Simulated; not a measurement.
# B on Pb(110): change of the work function, part 3 of 5

How does B on the hollow site change the work function of Pb(110) as the layer fills?

Plane-wave DFT, PBE, built-in PAW (the session's first sound run).

So far, work function, upper face (eV): step 2 (the clean slab) 3.70; step 3 (46 atoms, coverage 0.111 ML, cell 3x3) 3.74.

### 4. Adsorbate added, k-mesh 3×5×1, coverage 0.25 ML

System of this step: BPb20 (B/Pb(110)). The cell holds 21 atoms: 20 Pb and 1 B. Cell: a = 9.900 Å, b = 7.000 Å, c = 25.438 Å, α = 90.0°, β = 90.0°, γ = 90.0°. Vacuum lies along c.

Another coverage, to see how the dipoles act on each other as their distance changes.

The input, input.yaml:

```yaml
crystal:
  lattice:
    - [9.9, 0.0, 0.0]
    - [0.0, 7.0003571338, 0.0]
    - [0.0, 0.0, 25.4378077473]
  atoms:
    - { symbol: Pb, position: [0.0, 0.0, 0.3538040734] }
    - { symbol: Pb, position: [0.25, 0.25, 0.4226028199] }
    - { symbol: Pb, position: [0.0, 0.0, 0.4915830427] }
    - { symbol: Pb, position: [0.25, 0.25, 0.5653156921] }
    - { symbol: Pb, position: [0.0, 0.0, 0.6265401447] }
    - { symbol: Pb, position: [0.0, 0.5, 0.3538040734] }
    - { symbol: Pb, position: [0.25, 0.75, 0.4226028199] }
    - { symbol: Pb, position: [0.0, 0.5, 0.4915830427] }
    - { symbol: Pb, position: [0.25, 0.75, 0.5653156921] }
    - { symbol: Pb, position: [0.0, 0.5, 0.6265401447] }
    - { symbol: Pb, position: [0.5, 0.0, 0.3538040734] }
    - { symbol: Pb, position: [0.75, 0.25, 0.4226028199] }
    - { symbol: Pb, position: [0.5, 0.0, 0.4915830427] }
    - { symbol: Pb, position: [0.75, 0.25, 0.5653156921] }
    - { symbol: Pb, position: [0.5, 0.0, 0.6265401447] }
    - { symbol: Pb, position: [0.5, 0.5, 0.3538040734] }
    - { symbol: Pb, position: [0.75, 0.75, 0.4226028199] }
    - { symbol: Pb, position: [0.5, 0.5, 0.4915830427] }
    - { symbol: Pb, position: [0.75, 0.75, 0.5653156921] }
    - { symbol: Pb, position: [0.5, 0.5, 0.6265401447] }
    - { symbol: B, position: [0.25, 0.25, 0.6461959266] }
kpoints:
  mp_grid: { grid: [3, 5, 1] }
hamiltonian:
  xc: pbe
scf:
  occupations: { method: fermi_dirac, width: 0.1 }
  convergence: { dr2_threshold: 1.0e-08 }
efield:
  axis: 3
  dipole_correction: true
  ramp_position: 0.97
  ramp_width: 0.06
relax:
  f_tol: 0.02
  max_steps: 60
  constraints: [{ sites: [0, 1, 5, 6, 10, 11, 15, 16] }]
output:
  bader: true
  dos: { projected: true, e_range: [-8, 4] }
  write_potential: true
  write_density: true
  volumetric_format: npy
  elf: true
```

Run with:

```bash
$ dft run input.yaml --threads 4 --pin off --max-ram 12288MiB --backend cpu --events-out ev --progress --plain --runs-dir out
```

Numbers of over 12 decimals in the logs are rounded to 6 here.

Log:

```text
[...]
Crystal: 21 atoms, lattice volume = 1762.930 Å³
Basis set: ecut = 420 eV, 34507 PW (Γ), exchange–correlation on 144×96×360 points (8 copies of the dense FFT grid, shifted against one another)
Bands: 170, of which v1, the nominal top of the filled ones, is band 142 counted from 1 (141 counted from 0)
Symmetry: 4 space group operations
[...]
k-points: 6 of 15
[...]
SCF iter   1: F=—  HF=-238277.022388 eV  |F-HF|=—  |Δ(HF+E_count)|=         —  Δρ=1.35e-3  dr2=4.63e-1  ethr=1.77e-3  p=-0.133 e·Å  D=-1.36e-2 V/Å  ΔV_dip=0.35 eV  dr2_dipole=1.69e-1  V_vac-E_F(+/−)=3.94/3.60 eV  ⟨swp⟩=11.0  Hψ=5295  notcnv=0  defer=3
[...]
SCF iter   8: F=-238277.010765 eV  HF=-238277.010765 eV  |F-HF|=1.19e-8  |Δ(HF+E_count)|=   4.79e-8  Δρ=4.36e-7  dr2=5.45e-9  ethr=3.53e-12  p=-0.159 e·Å  D=-1.64e-2 V/Å  ΔV_dip=0.42 eV  dr2_dipole=1.92e-13  V_vac-E_F(+/−)=4.04/3.62 eV  ⟨swp⟩=19.5  Hψ=9042  notcnv=0
SCF 1 converged in 8 iterations: F = -238277.010765 eV  dr2 = 5.45e-9
[...]
relax step   1: F+E_penalty+E_count = -238277.01076544 eV  Δ(F+E_penalty+E_count) = +0.000e0 eV  max|allowed force component| = 4.157e0 eV/Å  Δτ_max = 0.0000 Å  (8 SCF iters, accepted)
[...]
SCF iter   8: F=-238277.675206 eV  HF=-238277.675206 eV  |F-HF|=2.34e-8  |Δ(HF+E_count)|=   3.83e-8  Δρ=4.64e-7  dr2=7.29e-9  ethr=3.53e-12  p=-0.142 e·Å  D=-1.45e-2 V/Å  ΔV_dip=0.37 eV  dr2_dipole=5.82e-11  V_vac-E_F(+/−)=3.97/3.60 eV  ⟨swp⟩=15.8  Hψ=8657  notcnv=0
SCF 2 converged in 8 iterations: F = -238277.675206 eV  dr2 = 7.29e-9
[...]
relax step   2: F+E_penalty+E_count = -238277.67520649 eV  Δ(F+E_penalty+E_count) = -6.644e-1 eV  max|allowed force component| = 1.402e0 eV/Å  Δτ_max = 0.1945 Å  (8 SCF iters, accepted)
SCF iter   1: F=—  HF=-238278.092145 eV  |F-HF|=—  |Δ(HF+E_count)|=         —  Δρ=2.32e-3  dr2=2.52e-1  ethr=2.00e-3  p=-0.142 e·Å  D=-1.45e-2 V/Å  ΔV_dip=0.37 eV  dr2_dipole=1.15e-3  V_vac-E_F(+/−)=3.98/3.61 eV  ⟨swp⟩=6.0  Hψ=3221  notcnv=0  defer=1
[...]
SCF iter   8: F=-238278.060012 eV  HF=-238278.060012 eV  |F-HF|=2.01e-8  |Δ(HF+E_count)|=   9.11e-8  Δρ=5.29e-7  dr2=6.00e-9  ethr=3.53e-12  p=-0.104 e·Å  D=-1.07e-2 V/Å  ΔV_dip=0.27 eV  dr2_dipole=1.73e-11  V_vac-E_F(+/−)=3.87/3.60 eV  ⟨swp⟩=14.3  Hψ=8158  notcnv=0
SCF 3 converged in 8 iterations: F = -238278.060012 eV  dr2 = 6.00e-9
[...]
relax step   3: F+E_penalty+E_count = -238278.06001163 eV  Δ(F+E_penalty+E_count) = -3.848e-1 eV  max|allowed force component| = 1.085e0 eV/Å  Δτ_max = 0.2000 Å  (8 SCF iters, accepted)
[... from here on, the SCF cycles and remarks between the steps are left out ...]
relax step   4: F+E_penalty+E_count = -238278.32258938 eV  Δ(F+E_penalty+E_count) = -2.626e-1 eV  max|allowed force component| = 2.554e-1 eV/Å  Δτ_max = 0.1949 Å  (9 SCF iters, accepted)
relax step   5: F+E_penalty+E_count = -238278.46147610 eV  Δ(F+E_penalty+E_count) = -1.389e-1 eV  max|allowed force component| = 1.526e-1 eV/Å  Δτ_max = 0.1965 Å  (8 SCF iters, accepted)
relax step   6: F+E_penalty+E_count = -238278.54238800 eV  Δ(F+E_penalty+E_count) = -8.091e-2 eV  max|allowed force component| = 1.155e-1 eV/Å  Δτ_max = 0.2000 Å  (9 SCF iters, accepted)
relax step   7: F+E_penalty+E_count = -238278.52234124 eV  Δ(F+E_penalty+E_count) = +2.005e-2 eV  max|allowed force component| = 2.613e-1 eV/Å  Δτ_max = 0.1920 Å  (9 SCF iters, rejected (line search))
relax step   8: F+E_penalty+E_count = -238278.56031668 eV  Δ(F+E_penalty+E_count) = -1.793e-2 eV  max|allowed force component| = 5.034e-2 eV/Å  Δτ_max = 0.0952 Å  (9 SCF iters, accepted)
relax step   9: F+E_penalty+E_count = -238278.57095554 eV  Δ(F+E_penalty+E_count) = -1.064e-2 eV  max|allowed force component| = 4.756e-2 eV/Å  Δτ_max = 0.0980 Å  (8 SCF iters, accepted)
relax step  10: F+E_penalty+E_count = -238278.57837043 eV  Δ(F+E_penalty+E_count) = -7.415e-3 eV  max|allowed force component| = 3.805e-2 eV/Å  Δτ_max = 0.1500 Å  (9 SCF iters, accepted)
relax step  11: F+E_penalty+E_count = -238278.57798174 eV  Δ(F+E_penalty+E_count) = +3.887e-4 eV  max|allowed force component| = 5.864e-2 eV/Å  Δτ_max = 0.1426 Å  (9 SCF iters, rejected (line search))
relax step  12: F+E_penalty+E_count = -238278.58249879 eV  Δ(F+E_penalty+E_count) = -4.128e-3 eV  max|allowed force component| = 2.310e-2 eV/Å  Δτ_max = 0.0490 Å  (8 SCF iters, accepted)
SCF iter   1: F=—  HF=-238278.583153 eV  |F-HF|=—  |Δ(HF+E_count)|=         —  Δρ=1.90e-4  dr2=1.31e-3  ethr=5.09e-6  p=-0.073 e·Å  D=-7.52e-3 V/Å  ΔV_dip=0.19 eV  dr2_dipole=7.38e-5  V_vac-E_F(+/−)=3.78/3.58 eV  ⟨swp⟩=3.0  Hψ=2494  notcnv=0  defer=10
[...]
SCF iter   7: F=-238278.583214 eV  HF=-238278.583214 eV  |F-HF|=8.44e-10  |Δ(HF+E_count)|=   9.14e-9  Δρ=4.11e-7  dr2=5.78e-9  ethr=3.53e-12  p=-0.074 e·Å  D=-7.57e-3 V/Å  ΔV_dip=0.19 eV  dr2_dipole=2.84e-10  V_vac-E_F(+/−)=3.77/3.58 eV  ⟨swp⟩=13.5  Hψ=7348  notcnv=0
SCF 13 converged in 7 iterations: F = -238278.583214 eV  dr2 = 5.78e-9
relax step  13: F+E_penalty+E_count = -238278.58321444 eV  Δ(F+E_penalty+E_count) = -7.156e-4 eV  max|allowed force component| = 1.027e-2 eV/Å  Δτ_max = 0.0247 Å  (7 SCF iters, accepted)
[...]
SCF converged after 7 iterations
Free energy (F): -238278.583214 eV
[...]
Internal energy: -238278.144718 eV  (E = F + TS)
E sigma→0 (E₀):  -238278.363966 eV
Entropy (-TS):   -0.438496 eV (-20.881 meV/atom)
Fermi energy:    1.419049 eV
Dipole field:    D = -0.007566 V/Å  (p = -0.073716 e·Å, saw-weighted, corrected)
Work function:   Φ+ = 3.7730 eV   Φ− = 3.5805 eV
[...]
--- Forces (eV/Å), atoms counted from 1 ---
  atom   1  Pb    -0.00596610    -0.01253822     0.37823492
  atom   2  Pb     0.00000000     0.00000000    -0.49805936
  atom   3  Pb     0.00192065    -0.00637347     0.00059828
  atom   4  Pb     0.00000000     0.00000000     0.00180775
  atom   5  Pb    -0.00097392     0.00086682     0.00226055
  atom   6  Pb    -0.00596610     0.01253822     0.37823492
  atom   7  Pb     0.00000000     0.00000000    -0.33114970
  atom   8  Pb     0.00192065     0.00637347     0.00059828
  atom   9  Pb     0.00000000     0.00000000    -0.01027353
  atom  10  Pb    -0.00097392    -0.00086682     0.00226055
  atom  11  Pb     0.00596610    -0.01253822     0.37823492
  atom  12  Pb     0.00000000     0.00000000    -0.33968460
  atom  13  Pb    -0.00192065    -0.00637347     0.00059828
  atom  14  Pb     0.00000000     0.00000000     0.00208889
  atom  15  Pb     0.00097392     0.00086682     0.00226055
  atom  16  Pb     0.00596610     0.01253822     0.37823492
  atom  17  Pb     0.00000000     0.00000000    -0.34661380
  atom  18  Pb    -0.00192065     0.00637347     0.00059828
  atom  19  Pb     0.00000000     0.00000000    -0.00565650
  atom  20  Pb     0.00097392    -0.00086682     0.00226055
  atom  21  B      0.00000000     0.00000000     0.00319057
  max |Σ_I F_I| component: 2.47e-5 eV/Å
--- Band table (eV; the first three rows and the last of 6) ---
  k-point 0: bands = [... 138 lower, 0.7157, 0.9127, 1.2327, 1.3546, 1.6923, 2.0131, 2.3726, 2.3999, ... 24 higher]
  k-point 1: bands = [... 138 lower, 0.7762, 0.8568, 1.0954, 1.1977, 1.5285, 1.7524, 2.1655, 2.2757, ... 24 higher]
  k-point 2: bands = [... 138 lower, 0.9784, 1.0930, 1.2516, 1.3694, 1.4826, 1.5283, 1.5871, 1.9136, ... 24 higher]
  k-point 5: bands = [... 138 lower, 0.9751, 1.1301, 1.2594, 1.4273, 1.4933, 1.5732, 1.7768, 2.0535, ... 24 higher]
--- Relaxed structure (13 steps of the walk, 11 accepted, 0 SCFs on fresh bases) ---
  F+E_penalty+E_count = -238278.58321444 eV   max|allowed force component| = 1.027e-2 eV/Å
  atoms:
    - { symbol: Pb, position: [0.0, 0.0, 0.3538040734] }
    - { symbol: Pb, position: [0.25, 0.25, 0.4226028199] }
    - { symbol: Pb, position: [-0.00402502, 0.000184665, 0.494117] }
    - { symbol: Pb, position: [0.25, 0.25, 0.559690] }
    - { symbol: Pb, position: [0.076417, 0.0071082, 0.652767] }
    - { symbol: Pb, position: [0.0, 0.5, 0.3538040734] }
    - { symbol: Pb, position: [0.25, 0.75, 0.4226028199] }
    - { symbol: Pb, position: [-0.00402502, 0.499815, 0.494117] }
    - { symbol: Pb, position: [0.25, 0.75, 0.559263] }
    - { symbol: Pb, position: [0.076417, 0.492892, 0.652767] }
    - { symbol: Pb, position: [0.5, 0.0, 0.3538040734] }
    - { symbol: Pb, position: [0.750000, 0.25, 0.4226028199] }
    - { symbol: Pb, position: [0.504025, 0.000184665, 0.494117] }
    - { symbol: Pb, position: [0.750000, 0.25, 0.559208] }
    - { symbol: Pb, position: [0.423583, 0.0071082, 0.652767] }
    - { symbol: Pb, position: [0.5, 0.5, 0.3538040734] }
    - { symbol: Pb, position: [0.750000, 0.75, 0.4226028199] }
    - { symbol: Pb, position: [0.504025, 0.499815, 0.494117] }
    - { symbol: Pb, position: [0.750000, 0.75, 0.555493] }
    - { symbol: Pb, position: [0.423583, 0.492892, 0.652767] }
    - { symbol: B, position: [0.25, 0.25, 0.665917] }
--- Bader charges: 21 sites ---
  site symbol  charge [e]  shift [e]
     0     Pb      0.0420     0.0000
     1     Pb     -0.0409     0.0000
     2     Pb      0.0100     0.0000
     3     Pb      0.0154     0.0000
     4     Pb      0.1860     0.0000
     5     Pb      0.0420     0.0000
     6     Pb     -0.0321     0.0000
     7     Pb      0.0100     0.0000
     8     Pb     -0.0541     0.0000
     9     Pb      0.1860     0.0000
    10     Pb      0.0420     0.0000
    11     Pb     -0.0571     0.0000
    12     Pb      0.0100     0.0000
    13     Pb      0.0171     0.0000
    14     Pb      0.1859     0.0000
    15     Pb      0.0420     0.0000
    16     Pb     -0.0791     0.0000
    17     Pb      0.0100     0.0000
    18     Pb      0.0360     0.0000
    19     Pb      0.1860     0.0000
    20      B     -0.7572     0.0001
  estimated error of the sums over rays = 6.0e-4 e
```

The job ended after 18 min (4 threads of Arm Neoverse V1, shared host; peak memory 6.1 GiB; 71 min of CPU time).

Relaxation path:

| step | energy less that of the first step (eV) | largest force component (eV/Å) |
| --- | --- | --- |
| 1 | 0.0000 | 4.1565 |
| 2 | -0.6644 | 1.4015 |
| 3 | -1.0492 | 1.0849 |
| 4 | -1.3118 | 0.2554 |
| 5 | -1.4507 | 0.1527 |
| 6 | -1.5316 | 0.1155 |
| 7 | -1.5116 | 0.2613 |
| 8 | -1.5496 | 0.0503 |
| 9 | -1.5602 | 0.0476 |
| 10 | -1.5676 | 0.0381 |
| 11 | -1.5672 | 0.0586 |
| 12 | -1.5717 | 0.0231 |
| 13 | -1.5724 | 0.0103 |

Relaxation steps 7, 11 were tried and not accepted.

Forces are held to the 4 operations that the run works with; a distortion that breaks them can't arise in this run.

The atoms that moved most (Å):

| atom | dx | dy | dz | length |
| --- | --- | --- | --- | --- |
| Pb15 | -0.757 | 0.050 | 0.667 | 1.010 |
| Pb20 | -0.757 | -0.050 | 0.667 | 1.010 |
| Pb10 | 0.757 | -0.050 | 0.667 | 1.010 |
| Pb5 | 0.757 | 0.050 | 0.667 | 1.010 |
| B21 | 0.000 | 0.000 | 0.502 | 0.502 |
| Pb19 | 0.000 | 0.000 | -0.250 | 0.250 |
| Pb14 | 0.000 | 0.000 | -0.155 | 0.155 |
| Pb9 | 0.000 | 0.000 | -0.154 | 0.154 |

The relaxed structure:

```xyz
21
Lattice="9.9000 0.0000 0.0000 0.0000 7.0004 0.0000 0.0000 0.0000 25.4378" Properties=species:S:1:pos:R:3
Pb    0.0000    0.0000    9.0000
Pb    2.4750    1.7501   10.7501
Pb   -0.0398    0.0013   12.5692
Pb    2.4750    1.7501   14.2373
Pb    0.7565    0.0498   16.6050
Pb    0.0000    3.5002    9.0000
Pb    2.4750    5.2503   10.7501
Pb   -0.0398    3.4989   12.5692
Pb    2.4750    5.2503   14.2264
Pb    0.7565    3.4504   16.6050
Pb    4.9500    0.0000    9.0000
Pb    7.4250    1.7501   10.7501
Pb    4.9898    0.0013   12.5692
Pb    7.4250    1.7501   14.2250
Pb    4.1935    0.0498   16.6050
Pb    4.9500    3.5002    9.0000
Pb    7.4250    5.2503   10.7501
Pb    4.9898    3.4989   12.5692
Pb    7.4250    5.2503   14.1305
Pb    4.1935    3.4504   16.6050
B     2.4750    1.7501   16.9395
```

Numbers from this step:

| Quantity | Value |
| --- | --- |
| energy at zero smearing | -238278.3640 eV |
| work function, upper face | 3.773 eV |
| work function, lower face | 3.581 eV |
| dipole along the normal | -0.07372 e·Å |
| step between the vacuum levels | 0.1925 eV |

The density of states has structure finer than the step of the table below, so its rows give means over 0.25 eV, whole bins alone (the curve runs from -8 to 1.98 eV). Peaks (eV: height): -7.640: 31.0, -7.250: 50.2, -7.010: 31.2, -4.270: 29.5, -1.860: 29.2, -0.720: 31.1, 0.750: 29.0.

Density of states against energy, zero at the Fermi level; means over each step:

| energy (eV) | density of states (states/eV a cell) |
| --- | --- |
| -7.75 | 13.4 |
| -7.50 | 10.1 |
| -7.25 | 17.4 |
| -7.00 | 17.4 |
| -6.75 | 8.16 |
| -6.50 | 0.113 |
| -6.25 | 0 |
| -6.00 | 0 |
| -5.75 | 0 |
| -5.50 | 0 |
| -5.25 | 0 |
| -5.00 | 0 |
| -4.75 | 3.37 |
| -4.50 | 2.06 |
| -4.25 | 4.29 |
| -4.00 | 0 |
| -3.75 | 0 |
| -3.50 | 0.674 |
| -3.25 | 4.27 |
| -3.00 | 7.32 |
| -2.75 | 7.43 |
| -2.50 | 12.4 |
| -2.25 | 17.4 |
| -2.00 | 15.7 |
| -1.75 | 15.8 |
| -1.50 | 12.6 |
| -1.25 | 13.7 |
| -1.00 | 7.81 |
| -0.75 | 15.2 |
| -0.50 | 9.51 |
| -0.25 | 6.46 |
| 0.00 | 13.3 |
| 0.25 | 12.3 |
| 0.50 | 7.88 |
| 0.75 | 17.2 |
| 1.00 | 14.8 |
| 1.25 | 15.4 |
| 1.50 | 17.9 |
| 1.75 | 17.8 |

Projected DOS per atom over height of the atomic layer and energy from the Fermi level. Layers: Pb4 Pb4 Pb4 Pb4 BPb4 from below.

Ten even steps from '_' (0.00 states/eV) to '@' (1.14 states/eV), each cell a mean:
```
@@##++++**
%%==++**##
%%==**++**
++::::----
%%====++==
++======--
++----==**
++++==****
####****++
++######**
::--==--::
..::::::__
__________
________::
________==
__________
__________
__________
__________
++**++++==
++##**++==
%%++==##::
```
Columns: height of the atomic layer (Å) from 9 to 16.7 (not evenly spaced); rows upwards: energy from the Fermi level (eV) from -7.96 to 1.95.

ELF in the ca plane at fractional y = 0.250, with atoms of Pb and B within 0.2 Å of it. It is the smooth field of the valence electrons, not physical close to the nuclei.

Values, 13 rows by 16 columns, each cell a mean:
```
0.24 0.19 0.14 0.18 0.21 0.16 0.12 0.14 0.13 0.06 0.02 0.00 0.00 0.00 0.00 0.00
0.22 0.32 0.32 0.24 0.27 0.35 0.33 0.12 0.06 0.02 0.01 0.00 0.00 0.00 0.00 0.00
0.27 0.31 0.25 0.31 0.32 0.20 0.40 0.26 0.03 0.01 0.00 0.00 0.00 0.00 0.00 0.00
0.28 0.28 0.19 0.32 0.32 0.12 0.38 0.29 0.03 0.00 0.00 0.00 0.00 0.00 0.00 0.00
0.23 0.35 0.35 0.26 0.28 0.37 0.38 0.15 0.04 0.02 0.00 0.00 0.00 0.00 0.00 0.00
0.23 0.21 0.17 0.19 0.22 0.20 0.15 0.12 0.11 0.05 0.01 0.00 0.00 0.00 0.00 0.00
0.25 0.17 0.11 0.17 0.19 0.11 0.13 0.19 0.19 0.10 0.03 0.00 0.00 0.00 0.00 0.00
0.25 0.25 0.22 0.17 0.18 0.25 0.22 0.27 0.33 0.21 0.06 0.01 0.00 0.00 0.00 0.00
0.26 0.35 0.36 0.25 0.30 0.35 0.31 0.48 0.68 0.51 0.13 0.01 0.00 0.00 0.00 0.00
0.29 0.24 0.15 0.30 0.36 0.06 0.28 0.45 0.23 0.62 0.19 0.02 0.00 0.00 0.00 0.00
0.27 0.34 0.32 0.27 0.33 0.29 0.32 0.50 0.63 0.56 0.15 0.02 0.00 0.00 0.00 0.00
0.25 0.28 0.27 0.18 0.20 0.30 0.25 0.31 0.42 0.28 0.07 0.01 0.00 0.00 0.00 0.00
0.25 0.18 0.12 0.17 0.18 0.12 0.14 0.21 0.20 0.11 0.03 0.01 0.00 0.00 0.00 0.00
```
Columns run along c (16.0 Å, from fractional 0.34 to 0.97 of the cell), rows up along a (9.9 Å). Atoms in or near the plane, at fractional coordinates: Pb at (0.42, 0.25), Pb at (0.56, 0.25), Pb at (0.42, 0.75), Pb at (0.56, 0.75), B at (0.67, 0.25).

Electrostatic potential energy in the ca plane at fractional y = 0.250, with atoms of Pb and B within 0.2 Å of it. With pseudopotentials it is smooth inside the atoms' cores, unlike the true potential.

Ten even steps from '0' (-39 eV) to '9' (5 eV), each cell a mean:
```
99999999999999999999999999999999999999999999
99999999999999999999999999999999999999999999
99998888999999888999999999999999999999999999
99985346899987434789999999999999999999999999
99840001689972000379999999999999999999999999
99720320489850131068999999999999999999999999
99720210489861020179999999999999999999999999
99862013799984101589999999999999999999999999
99987678899998767899999999999999999999999999
99999999999999999999999999999999999999999999
99999999999999999999999999999999999999999999
99999999999999999999999999999999999999999999
99999999999999999999999999999999999999999999
99999999999999999999999999999999999999999999
99998888999999888999999999999999999999999999
99985346899987434789988899999999999999999999
99840001689972000278862369999999999999999999
99720320489860131068720038999999999999999999
99720210489861020168840048999999999999999999
99862013799984101589986689999999999999999999
99987678999998767899999999999999999999999999
99999999999999999999999999999999999999999999
99999999999999999999999999999999999999999999
99999999999999999999999999999999999999999999
```
Columns run along c (16.0 Å, from fractional 0.34 to 0.97 of the cell; values clipped at the 3rd and 97th percentile), rows up along a (9.9 Å). Atoms in or near the plane, at fractional coordinates: Pb at (0.42, 0.25), Pb at (0.56, 0.25), Pb at (0.42, 0.75), Pb at (0.56, 0.75), B at (0.67, 0.25).

Valence density in the ca plane at fractional y = 0.250, with atoms of Pb and B within 0.2 Å of it. It is the smooth field of the valence electrons, not physical close to the nuclei.

Values in e/Å³, 13 rows by 16 columns, each cell a mean:
```
0.1 0.1 0.1 0.1 0.1 0.1 0.0 0.0 0.0 0.0 0.0 0.0 0.0 0.0 0.0 0.0
0.1 0.2 0.3 0.1 0.1 0.4 0.1 0.0 0.0 0.0 0.0 0.0 0.0 0.0 0.0 0.0
0.1 2.1 3.2 0.2 0.5 4.1 1.0 0.0 0.0 0.0 0.0 0.0 0.0 0.0 0.0 0.0
0.1 2.8 4.4 0.3 0.6 5.5 1.3 0.0 0.0 0.0 0.0 0.0 0.0 0.0 0.0 0.0
0.1 0.4 0.6 0.1 0.2 0.7 0.2 0.0 0.0 0.0 0.0 0.0 0.0 0.0 0.0 0.0
0.1 0.1 0.1 0.1 0.1 0.1 0.0 0.0 0.0 0.0 0.0 0.0 0.0 0.0 0.0 0.0
0.1 0.1 0.1 0.1 0.1 0.0 0.0 0.1 0.1 0.0 0.0 0.0 0.0 0.0 0.0 0.0
0.1 0.1 0.1 0.1 0.1 0.1 0.1 0.1 0.1 0.0 0.0 0.0 0.0 0.0 0.0 0.0
0.1 0.8 1.2 0.1 0.3 1.4 0.5 0.2 0.4 0.1 0.0 0.0 0.0 0.0 0.0 0.0
0.1 3.3 5.2 0.3 0.7 6.5 1.6 0.4 0.5 0.2 0.0 0.0 0.0 0.0 0.0 0.0
0.1 1.3 2.0 0.2 0.4 2.5 0.7 0.3 0.5 0.1 0.0 0.0 0.0 0.0 0.0 0.0
0.1 0.1 0.2 0.1 0.1 0.2 0.1 0.2 0.2 0.1 0.0 0.0 0.0 0.0 0.0 0.0
0.1 0.1 0.1 0.1 0.1 0.0 0.0 0.1 0.1 0.0 0.0 0.0 0.0 0.0 0.0 0.0
```
Columns run along c (16.0 Å, from fractional 0.34 to 0.97 of the cell), rows up along a (9.9 Å). Atoms in or near the plane, at fractional coordinates: Pb at (0.42, 0.25), Pb at (0.56, 0.25), Pb at (0.42, 0.75), Pb at (0.56, 0.75), B at (0.67, 0.25).

The relaxation took 13 steps and lowered the energy by 1.6 eV; the largest force on the free atoms ends at 0.010 eV/Å.

By hand: a sheet of dipoles makes a step −p/(ε₀A) in the electron's potential. With e/ε₀ = 180.95 V·Å, p = -0.07372 e·Å and A = 69.30 Å², that is −180.95 × (-0.07372) / 69.30 = +0.192 eV, and the two vacuum levels of the run differ by +0.192 eV.

The covered face has 3.77 eV, +0.07 eV against the clean one; the bare back face has moved by -0.09 eV, a measure of how thin the slab is.

(Part 3 of 5 ends here.)

[Logs are printed without paths, hosts, clocks, repeated set-up lines and the standing remarks that a program may print on its own settings, such as how far it seeks lower states.]

[Hosts, paths, dates, database ids (printed as entryN), source tags and the programs' standing remarks are cut or masked in the printed files.]

[Maps of the electrostatic potential energy from the program leave out the sawtooth potential of an applied field or a dipole correction, so their vacuum need not be flat; planar profiles and work functions include it.]

[The density of states shown here was stored with 400 of the rows of the run's finer table, so its peaks can read low, often by over a quarter, or be missed, and its means over a window can be off by a tenth or more.]
